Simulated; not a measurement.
## In chain started as a dimerised line: one chain at several levels of theory

How many channels does the In chain started as a dimerised line carry, and how sure is the answer?

Method: DFT PBE, plane waves, PAW; relaxation of a chain's period, in the first sound run; inputs show where later runs differ.

In doubt: warnings of the run leave room for a lower electronic state, so energies may not be the lowest and differences between runs may mislead.

### 1. The starting structure

The cell holds 2 atoms: 2 In. Cell: a = 7.500 Å, b = 7.500 Å, c = 5.396 Å, α = 90.0°, β = 90.0°, γ = 90.0°. Vacuum lies along a and b. The structure's axis is c.

### 2. Relaxation of atoms and period, level PBE, cutoff 420 eV

Band widths follow the bond lengths, so the chain is relaxed first. The atoms and the third cell vector are free; the box across stays fixed as vacuum. Moments are seeded so that a magnetic state can form if it lies lower. A Fermi-Dirac smearing is set since the result may be a metal. The pressure printed is a third of the stress's trace over the whole box, vacuum included; only the stress along the axis is relaxed.

input.yaml reads:

```yaml
crystal:
  lattice:
    - [7.5, 0.0, 0.0]
    - [0.0, 7.5, 0.0]
    - [0.0, 0.0, 5.396]
  atoms:
    - { symbol: In, position: [0.5, 0.5, 0.0], spin: 0.5 }
    - { symbol: In, position: [0.5, 0.5, 0.45], spin: 0.5 }
magnetization:
  spin_polarized: true
kpoints:
  mp_grid: { grid: [1, 1, 15] }
scf:
  occupations: { method: fermi_dirac, width: 0.05 }
hamiltonian:
  xc: pbe
relax:
  cell: { fix: [a, b, alpha, beta, gamma] }
  max_steps: 60
```

Launch:

```bash
dft run input.yaml --threads 4 --pin off --max-ram 8192MiB --backend cpu --events-out ev --progress --plain --runs-dir out
```

Numbers of over 12 decimals in the logs are rounded to 6 here.

The log of the run:

```text
Engine: dft, x86_64-unknown-linux-gnu
Pseudopotentials: kind: paw
Pseudopotential: In, paw, valence charge 13, recommended cutoff 420 eV (normal), In.paw
Functional definition: PBE
  parameter kappa = 0.804
  parameter beta = 0.066725
  exchange = pbe_x(kappa = kappa, mu = beta*pi^2/3)
  correlation = pbe_c(beta = beta)
Crystal: 2 atoms, lattice volume = 303.525 Å³
Basis set: ecut = 420 eV, 5939 PW (Γ), exchange–correlation on 108×108×80 points (8 copies of the dense FFT grid, shifted against one another)
Bands: 18, of which v1, the nominal top of the filled ones, is band 13 counted from 1 (12 counted from 0)
Symmetry: 16 space group operations
Space group: P4/mmm (ITA 123), of the structure as read, at distance tolerance 6.7e-5 Å
Magnetic group: BNS 123.339 (UNI 999), of the structure as read, at distance tolerance 6.7e-5 Å
k-points: 8 of 15
Non-local potential: In, projectors of the file, l = 0: 2, l = 1: 2, l = 2: 2, l = 3: 2
PAW form: soft (Blöchl's): semilocal exchange-correlation on the pseudo side does not see the compensation charge
PAW one-centre angular grid: In, 590 points (default); XC on 64 Gauss nodes
Initial density: superposition of atomic densities (neutral atoms: chi_scale 0, normalization atom)
Starting moments: Σ|m| = 1 μB on 2 of 2 sites
Initial wavefunctions: pseudopotential atomic-orbital guess
Functional: x = pbe(κ = 0.804, μ = 0.219515), c = pbe(β = 0.066725)
iter 1 solved again at ethr=1.54e-3 eV; its pass at ethr=3.10e-3 eV (dr2=4.01e-1 eV) is discarded
SCF iter   1: F=—  HF=-11192.671751 eV  |F-HF|=—  |Δ(HF+E_count)|=         —  Δρ=1.17e-2 (↑1.17e-2 ↓1.02e-2)  dr2=4.08e-1  dr2_m=2.79e-1  M=0.221 μB ∫|m|=0.221 μB  β_m=0.30  ethr=1.54e-3  ⟨swp⟩=1.0  Hψ=1892  notcnv=0
preconditioner: auto → Resta (q_TF=auto, 1.811 Å⁻¹)  ε∞=1.5  [insulator: Δε(μ)=0.122 eV  Ē_g=14.686 eV  σ=0.050 eV  W_gap=0.53  n_scr=30 (ndim 8)  ℏωp=10.9 eV  f_vac=0.601  D(μ)=3.57/eV (n_scr^D=18)  ε∞_Penn≈1.5  vacuum switching on, ρ_ref=1.6e-2 e/Å³]
spin=Collinear: Resta preconditioning applied to the charge; magnetization (m = ρ↑ − ρ↓) channel mixes plain (no charge-response kernel on spin).
SCF iter   2: F=—  HF=-11192.621352 eV  |F-HF|=—  |Δ(HF+E_count)|=   5.04e-2  Δρ=7.98e-3 (↑7.98e-3 ↓7.38e-3)  dr2=1.77e-1  dr2_m=1.40e-1  M=0.209 μB ∫|m|=0.209 μB  β_m=0.30  ethr=1.54e-3  ⟨swp⟩=1.9  Hψ=313  notcnv=0
SCF iter   3: F=—  HF=-11192.584376 eV  |F-HF|=—  |Δ(HF+E_count)|=   3.70e-2  Δρ=5.40e-3 (↑4.70e-3 ↓5.40e-3)  dr2=5.06e-3  dr2_m=6.93e-2  M=0.221 μB ∫|m|=0.221 μB  β_m=0.30  ethr=6.82e-4  ⟨swp⟩=2.8  Hψ=593  notcnv=0
SCF iter   4: F=—  HF=-11192.590705 eV  |F-HF|=—  |Δ(HF+E_count)|=   6.33e-3  Δρ=3.64e-3 (↑3.49e-3 ↓3.64e-3)  dr2=1.20e-3  dr2_m=3.50e-2  M=0.211 μB ∫|m|=0.211 μB  β_m=0.30  ethr=1.94e-5  ⟨swp⟩=2.0  Hψ=569  notcnv=0
SCF iter   5: F=—  HF=-11192.594588 eV  |F-HF|=—  |Δ(HF+E_count)|=   3.88e-3  Δρ=2.56e-3 (↑2.48e-3 ↓2.56e-3)  dr2=2.77e-4  dr2_m=1.76e-2  M=0.205 μB ∫|m|=0.205 μB  β_m=0.30  ethr=4.62e-6  ⟨swp⟩=2.1  Hψ=439  notcnv=0
SCF iter   6: F=—  HF=-11192.596371 eV  |F-HF|=—  |Δ(HF+E_count)|=   1.78e-3  Δρ=1.80e-3 (↑1.80e-3 ↓1.79e-3)  dr2=1.49e-5  dr2_m=8.93e-3  M=0.196 μB ∫|m|=0.196 μB  β_m=0.30  ethr=1.07e-6  ⟨swp⟩=2.2  Hψ=468  notcnv=0
SCF iter   7: F=—  HF=-11192.597223 eV  |F-HF|=—  |Δ(HF+E_count)|=   8.52e-4  Δρ=1.28e-3 (↑1.28e-3 ↓1.27e-3)  dr2=1.56e-6  dr2_m=4.52e-3  M=0.190 μB ∫|m|=0.190 μB  β_m=0.30  ethr=5.74e-8  ⟨swp⟩=2.0  Hψ=504  notcnv=0
Mixer restart at iter 7: flushing history
spin-set hold released at iteration 7 (site moments contracting): the magnetisation degrees of freedom join the quasi-Newton model from the next iteration; the mixer history was flushed
SCF iter   8: F=—  HF=-11192.597706 eV  |F-HF|=—  |Δ(HF+E_count)|=   4.83e-4  Δρ=9.10e-4 (↑9.10e-4 ↓9.05e-4)  dr2=1.06e-6  dr2_m=2.29e-3  M=0.184 μB ∫|m|=0.184 μB  β_m=0.65  ethr=6.00e-9  ⟨swp⟩=2.0  Hψ=508  notcnv=0
SCF iter   9: F=—  HF=-11192.598266 eV  |F-HF|=—  |Δ(HF+E_count)|=   5.60e-4  Δρ=4.81e-5 (↑4.71e-5 ↓4.81e-5)  dr2=4.01e-8  dr2_m=6.29e-6  M=0.161 μB ∫|m|=0.161 μB  β_m=0.82  ethr=4.07e-9  ⟨swp⟩=3.6  Hψ=633  notcnv=0
SCF iter  10: F=—  HF=-11192.598289 eV  |F-HF|=—  |Δ(HF+E_count)|=   2.28e-5  Δρ=4.16e-5 (↑4.16e-5 ↓4.16e-5)  dr2=3.83e-8  dr2_m=4.81e-6  M=0.150 μB ∫|m|=0.150 μB  β_m=0.91  ethr=1.54e-10  ⟨swp⟩=5.0  Hψ=1050  notcnv=0
SCF iter  11: F=—  HF=-11192.598397 eV  |F-HF|=—  |Δ(HF+E_count)|=   1.08e-4  Δρ=2.76e-5 (↑2.68e-5 ↓2.76e-5)  dr2=8.15e-7  dr2_m=1.94e-6  M=0.111 μB ∫|m|=0.111 μB  β_m=0.96  ethr=1.47e-10  ⟨swp⟩=6.0  Hψ=1267  notcnv=0
SCF iter  12: F=—  HF=-11192.598454 eV  |F-HF|=—  |Δ(HF+E_count)|=   5.75e-5  Δρ=1.92e-5 (↑1.92e-5 ↓1.83e-5)  dr2=7.15e-7  dr2_m=8.70e-7  M=0.079 μB ∫|m|=0.079 μB  β_m=0.96  ethr=1.47e-10  ⟨swp⟩=4.0  Hψ=782  notcnv=0
SCF iter  13: F=—  HF=-11192.598502 eV  |F-HF|=—  |Δ(HF+E_count)|=   4.77e-5  Δρ=6.27e-6 (↑5.94e-6 ↓6.27e-6)  dr2=1.20e-7  dr2_m=9.02e-8  M=0.026 μB ∫|m|=0.026 μB  β_m=0.93  ethr=1.47e-10  ⟨swp⟩=4.1  Hψ=789  notcnv=0
SCF iter  14: F=—  HF=-11192.598507 eV  |F-HF|=—  |Δ(HF+E_count)|=   4.66e-6  Δρ=2.69e-6 (↑2.69e-6 ↓2.53e-6)  dr2=2.34e-8  dr2_m=1.59e-8  M=0.011 μB ∫|m|=0.011 μB  β_m=0.92  ethr=1.47e-10  ⟨swp⟩=5.2  Hψ=1058  notcnv=0
SCF iter  15: F=—  HF=-11192.598508 eV  |F-HF|=—  |Δ(HF+E_count)|=   9.77e-7  Δρ=5.89e-7 (↑5.89e-7 ↓5.54e-7)  dr2=4.26e-9  dr2_m=3.37e-10  M=0.001 μB ∫|m|=0.001 μB  β_m=0.94  ethr=9.01e-11  ⟨swp⟩=5.0  Hψ=1048  notcnv=0
SCF iter  16: F=-11192.598508 eV  HF=-11192.598508 eV  |F-HF|=4.91e-11  |Δ(HF+E_count)|=   1.54e-8  Δρ=6.98e-8 (↑6.97e-8 ↓6.98e-8)  dr2=1.22e-11  dr2_m=1.15e-11  M=-0.000 μB ∫|m|=0.000 μB  ethr=1.64e-11  ⟨swp⟩=4.0  Hψ=832  notcnv=0
WARN: the starting moments were not kept: the SCF closed with an absolute magnetisation of 2.9e-4 μB, where they sum to 1 μB in size (2 sites). That is at most 0.1 of that sum. Measured as dr2_m measures the in/out step, that magnetisation stands 2.3e-9 eV from none, at or under the dr2_threshold of 1.0e-7 eV: it is no larger than a step whose dr2_m would equal this threshold. The system may hold no moment; this SCF  [...]
SCF 1 converged in 16 iterations: F = -11192.598508 eV  dr2 = 1.22e-11
  greatest PAW one-centre occupation: 0.982 electrons in one spin orbital (limit 2), on the In atom at site 1 (counted from 0), in its partial waves of l = 2
[...]
relax step   4: F+E_penalty+E_count = -11193.20346278 eV  Δ(F+E_penalty+E_count) = -1.278e-2 eV  max|allowed force component| = 1.600e-3 eV/Å  Δτ_max = 0.0035 Å  P = +0.194 GPa  Ω = 318.048 Å³  energy of the carried Pulay correction = -7.042e-4 eV  fix = [a, b, alpha, beta, gamma]  reactions: a +0.183, b +0.183 GPa  (11 SCF iters, dr2 threshold 2.00e-7 eV, accepted)
[...]
relax step   5: F+E_penalty+E_count = -11193.20651002 eV  Δ(F+E_penalty+E_count) = -3.047e-3 eV  max|allowed force component| = 9.039e-4 eV/Å  Δτ_max = 0.0001 Å  P = +0.183 GPa  Ω = 320.682 Å³  energy of the carried Pulay correction = -8.263e-4 eV  fix = [a, b, alpha, beta, gamma]  reactions: a +0.177, b +0.177 GPa  (11 SCF iters, dr2 threshold 1.18e-7 eV, accepted)
[...]
relax step   6: F+E_penalty+E_count = -11193.22236140 eV  Δ(F+E_penalty+E_count) = -1.585e-2 eV  max|allowed force component| = 2.863e-3 eV/Å  Δτ_max = 0.0002 Å  P = +0.034 GPa  Ω = 335.479 Å³  energy of the carried Pulay correction = -1.482e-3 eV  fix = [a, b, alpha, beta, gamma]  reactions: a +0.144, b +0.144 GPa  (11 SCF iters, dr2 threshold 9.51e-8 eV, accepted)
[...]
relax step   7: F+E_penalty+E_count = -11193.21932060 eV  Δ(F+E_penalty+E_count) = +3.041e-3 eV  max|allowed force component| = 9.108e-4 eV/Å  Δτ_max = 0.0002 Å  P = +0.196 GPa  Ω = 328.255 Å³  energy of the carried Pulay correction = -1.168e-3 eV  fix = [a, b, alpha, beta, gamma]  (11 SCF iters, rejected (line search))
[...]
relax step   8: F+E_penalty+E_count = -11193.22372196 eV  Δ(F+E_penalty+E_count) = -1.361e-3 eV  max|allowed force component| = 3.850e-4 eV/Å  Δτ_max = 0.0002 Å  P = +0.077 GPa  Ω = 333.788 Å³  energy of the carried Pulay correction = -1.409e-3 eV  fix = [a, b, alpha, beta, gamma]  reactions: a +0.145, b +0.145 GPa  (11 SCF iters, accepted)
[...]
relax step   9: F+E_penalty+E_count = -11193.22389119 eV  Δ(F+E_penalty+E_count) = -1.692e-4 eV  max|allowed force component| = 2.584e-5 eV/Å  Δτ_max = 0.0000 Å  P = +0.097 GPa  Ω = 333.022 Å³  energy of the carried Pulay correction = -1.376e-3 eV  fix = [a, b, alpha, beta, gamma]  reactions: a +0.145, b +0.145 GPa  (10 SCF iters, accepted)
Initial wavefunctions: pseudopotential atomic-orbital guess (no wavefunctions were taken with the density)
iter 1 solved again at ethr=2.76e-7 eV; its pass at ethr=3.10e-3 eV (dr2=7.19e-5 eV) is discarded
SCF iter   1: F=—  HF=-11193.224812 eV  |F-HF|=—  |Δ(HF+E_count)|=         —  Δρ=2.31e-5 (↑2.31e-5 ↓2.31e-5)  dr2=1.27e-6  dr2_m=2.96e-12  M=0.000 μB ∫|m|=0.000 μB  β_m=0.30  ethr=2.76e-7  ⟨swp⟩=3.0  Hψ=2156  notcnv=0
preconditioner: auto → LDOS  [metal: Δε(μ)=0.108 eV  Ē_g=14.054 eV  σ=0.050 eV  W_gap=0.49  n_scr=30 (ndim 8)  ℏωp=10.4 eV  f_vac=0.630  D(μ)=5.27/eV (n_scr^D=30)]
spin=Collinear: LDOS preconditioning applied to the charge; magnetization (m = ρ↑ − ρ↓) channel mixes plain (no charge-response kernel on spin).
SCF iter   2: F=—  HF=-11193.224753 eV  |F-HF|=—  |Δ(HF+E_count)|=   5.88e-5  Δρ=1.50e-5 (↑1.50e-5 ↓1.50e-5)  dr2=4.55e-7  dr2_m=3.17e-12  M=0.000 μB ∫|m|=0.000 μB  β_m=0.51  ethr=4.87e-9  ⟨swp⟩=2.5  Hψ=516  notcnv=0
SCF iter   3: F=—  HF=-11193.224776 eV  |F-HF|=—  |Δ(HF+E_count)|=   2.26e-5  Δρ=3.23e-6 (↑3.22e-6 ↓3.23e-6)  dr2=2.03e-8  dr2_m=4.13e-12  M=0.000 μB ∫|m|=0.000 μB  β_m=0.60  ethr=1.75e-9  ⟨swp⟩=2.0  Hψ=510  notcnv=0
SCF iter   4: F=—  HF=-11193.224776 eV  |F-HF|=—  |Δ(HF+E_count)|=   7.07e-8  Δρ=2.76e-7 (↑2.73e-7 ↓2.76e-7)  dr2=3.17e-10  dr2_m=5.38e-12  M=0.000 μB ∫|m|=0.000 μB  β_m=0.79  ethr=7.79e-11  ⟨swp⟩=2.0  Hψ=478  notcnv=0
SCF iter   5: F=—  HF=-11193.224772 eV  |F-HF|=—  |Δ(HF+E_count)|=   4.28e-6  Δρ=9.88e-8 (↑9.88e-8 ↓6.33e-8)  dr2=3.89e-10  dr2_m=7.34e-12  M=0.000 μB ∫|m|=0.000 μB  β_m=0.79  ethr=1.00e-12  ⟨swp⟩=8.1  Hψ=1511  notcnv=0
SCF iter   6: F=—  HF=-11193.224772 eV  |F-HF|=—  |Δ(HF+E_count)|=   1.41e-9  Δρ=8.93e-8 (↑8.93e-8 ↓4.99e-8)  dr2=2.24e-10  dr2_m=7.98e-12  M=0.000 μB ∫|m|=0.000 μB  β_m=0.90  ethr=1.22e-12  ⟨swp⟩=1.9  Hψ=327  notcnv=0
SCF iter   7: F=—  HF=-11193.224772 eV  |F-HF|=—  |Δ(HF+E_count)|=  6.18e-10  Δρ=1.26e-7 (↑1.24e-7 ↓1.26e-7)  dr2=8.68e-11  dr2_m=1.43e-11  M=0.000 μB ∫|m|=0.000 μB  β_m=0.89  ethr=1.00e-12  ⟨swp⟩=3.0  Hψ=540  notcnv=0
SCF iter   8: F=-11193.224772 eV  HF=-11193.224772 eV  |F-HF|=5.82e-11  |Δ(HF+E_count)|=  3.64e-12  Δρ=8.08e-8 (↑8.00e-8 ↓8.08e-8)  dr2=5.15e-12  dr2_m=1.85e-11  M=0.000 μB ∫|m|=0.000 μB  ethr=1.00e-12  ⟨swp⟩=4.0  Hψ=1342  notcnv=0
the starting moments were not kept: the SCF closed with an absolute magnetisation of 2.1e-4 μB, where they sum to 1 μB in size (2 sites). That is at most 0.1 of that sum.
SCF 10 converged in 8 iterations: F = -11193.224772 eV  dr2 = 5.15e-12
relax step  10: F+E_penalty+E_count = -11193.22477159 eV  Δ(F+E_penalty+E_count) = -8.804e-4 eV  max|allowed force component| = 2.590e-5 eV/Å  Δτ_max = 0.0000 Å  P = +0.096 GPa  Ω = 333.022 Å³  fix = [a, b, alpha, beta, gamma]  reactions: a +0.143, b +0.143 GPa  stress off target by 8.32e-4 GPa on what of the cell is left free  SCF on the basis re-selected at this cell (its energy is not comparable with the rows above)  (8 SCF iters)
basis re-selected at this cell: Δ(F+E_penalty+E_count) = -8.804e-4 eV, ΔP = -0.001 GPa vs the last step (what re-selecting the basis moved, of the pressure what is left beyond the Pulay correction that the steps carried, after the strain that the cell walked since its last selection, with what the two solves' SCF thresholds leave and, on support functions, any second-order correction that the steps lacked; it is no m [...]
SCF converged after 8 iterations
Magnetization: 0.0002 μB (13.0001 up, 12.9999 down)
Absolute magnetization: 0.0002 μB (∫|ρ↑−ρ↓|, with the PAW one-centre terms)
Spin contamination: 0.0000 ħ² per cell (⟨S²⟩ above its minimum at these occupations)
Per-site moments (μB) at R_I (Å): [(2.405127905754471e-5, 1.221080), (2.4051279057476505e-5, 1.221080)]
Free energy (F): -11193.224772 eV
Harris-Foulkes:  -11193.224772 eV  (|F-HF|=5.82e-11)
Internal energy: -11193.181464 eV  (E = F + TS)
E sigma→0 (E₀):  -11193.203118 eV
Entropy (-TS):   -0.043307 eV (-21.654 meV/atom)
Fermi energy:    -1.110025 eV
--- Per-component energies (eV) ---
  E_band       = -346.211634
  E_kinetic    = 479.395853
  E_local      = -4944.485821  (includes V_loc(G=0)·N_el)
  E_nonlocal   = 730.972209
  E_hartree    = 2088.671173
  E_xc         = -429.586416
  E_vxc        = -196.152678  (∫ρ·V_xc dr)
  E_paw        = -8301.294633  (= ΣΔE_a)
  E_vpaw       = -593.283598  (= ΣTr[D̂ρ^β])
  E_aug_tail   = 0.000051  (compensation charges beyond the density's cutoff)
  E_ewald      = -816.853881
  E_smearing   = -0.043307  (= −TS)
  E_closure    = -0.000000  (closes the sum)
  Σ components = -11193.224772   (vs F -11193.224772, Δ=0.00e0)
--- Forces (eV/Å), atoms counted from 1 ---
  atom   1  In     0.00000000    -0.00000000    -0.00002590
  atom   2  In     0.00000000     0.00000000     0.00002590
  max |Σ_I F_I| component: 0.00e0 eV/Å
--- Stress (GPa, compression-positive) ---
        0.143459       0.000000       0.000000
        0.000000       0.143459       0.000000
        0.000000       0.000000       0.000832
  P = ⅓ Tr σ = 0.0959 GPa (0.959 kbar)
--- Relaxed structure (9 steps of the walk, 8 accepted, 1 SCFs on fresh bases) ---
  F+E_penalty+E_count = -11193.22477159 eV   max|allowed force component| = 2.590e-5 eV/Å   (the final SCF, on the basis selected at the relaxed cell)
  cell:  # Å, volume = 333.0222 Å³
    - [7.5, 0.0, 0.0]
    - [0.0, 7.5, 0.0]
    - [0.0, 0.0, 5.920395]
  atoms:
    - { symbol: In, position: [0.5, 0.5, -0.025000] }
    - { symbol: In, position: [0.5, 0.5, 0.475000] }
```

The job ended after 11 s (4 threads of AMD EPYC 9R45, shared host; peak memory 0.66 GiB; 39 s of CPU time).

Relaxation path:

| step | energy less that of the first step (eV) | largest force component (eV/Å) | pressure (GPa) | volume (Å³) |
| --- | --- | --- | --- | --- |
| 1 | 0.0000 | 4.0272 | 1.36 | 303.53 |
| 2 | -0.4125 | 1.6521 | 0.92 | 303.38 |
| 3 | -0.5922 | 0.0730 | 0.35 | 313.09 |
| 4 | -0.6050 | 0.0016 | 0.19 | 318.05 |
| 5 | -0.6080 | 0.0009 | 0.18 | 320.68 |
| 6 | -0.6239 | 0.0029 | 0.03 | 335.48 |
| 7 | -0.6208 | 0.0009 | 0.20 | 328.25 |
| 8 | -0.6252 | 0.0004 | 0.08 | 333.79 |
| 9 | -0.6254 | 0.0000 | 0.10 | 333.02 |
| 10* | -0.6263 | 0.0000 | 0.10 | 333.02 |

Relaxation steps marked * repeat the geometry before them on a plane-wave basis chosen anew for their cell, so energy and pressure can jump there. Relaxation step 7 was tried and not accepted.

Forces are held to the 16 operations that the run works with; a distortion that breaks them can't arise in this run.

| cell as run | before | after | change |
| --- | --- | --- | --- |
| c (Å) | 5.396 | 5.920 | +9.7 % |

The atoms that moved most (Å, along periodic axes as changes of fractional coordinates times the final cell, across vacuum about the mean position):

| atom | dx | dy | dz | length |
| --- | --- | --- | --- | --- |
| In1 | 0.000 | 0.000 | -0.148 | 0.148 |
| In2 | 0.000 | 0.000 | 0.148 | 0.148 |

Final coordinates:

```cif
data_structure
_symmetry_space_group_name_H-M 'P 1'
_symmetry_Int_Tables_number 1
_cell_length_a 7.5000
_cell_length_b 7.5000
_cell_length_c 5.9204
_cell_angle_alpha 90.000
_cell_angle_beta 90.000
_cell_angle_gamma 90.000
_cell_volume 333.02
loop_
_atom_site_label
_atom_site_type_symbol
_atom_site_fract_x
_atom_site_fract_y
_atom_site_fract_z
_atom_site_occupancy
In1 In 0.50000 0.50000 0.97500 1
In2 In 0.50000 0.50000 0.47500 1
```

Numbers from this step:

* energy at zero smearing: -11193.2031 eV
* cell length along the wire: 5.920 Å

The cell's length comes to 5.920 Å with no moment. The two atoms stand evenly on a line, so the true period is half of it.

[end of part 1 of 3]

[Logs are printed without paths, hosts, clocks, repeated set-up lines and the standing remarks that a program may print on its own settings, such as how far it seeks lower states.]

[Hosts, paths, dates, database ids (printed as entryN), source tags and the programs' standing remarks are cut or masked in the printed files.]
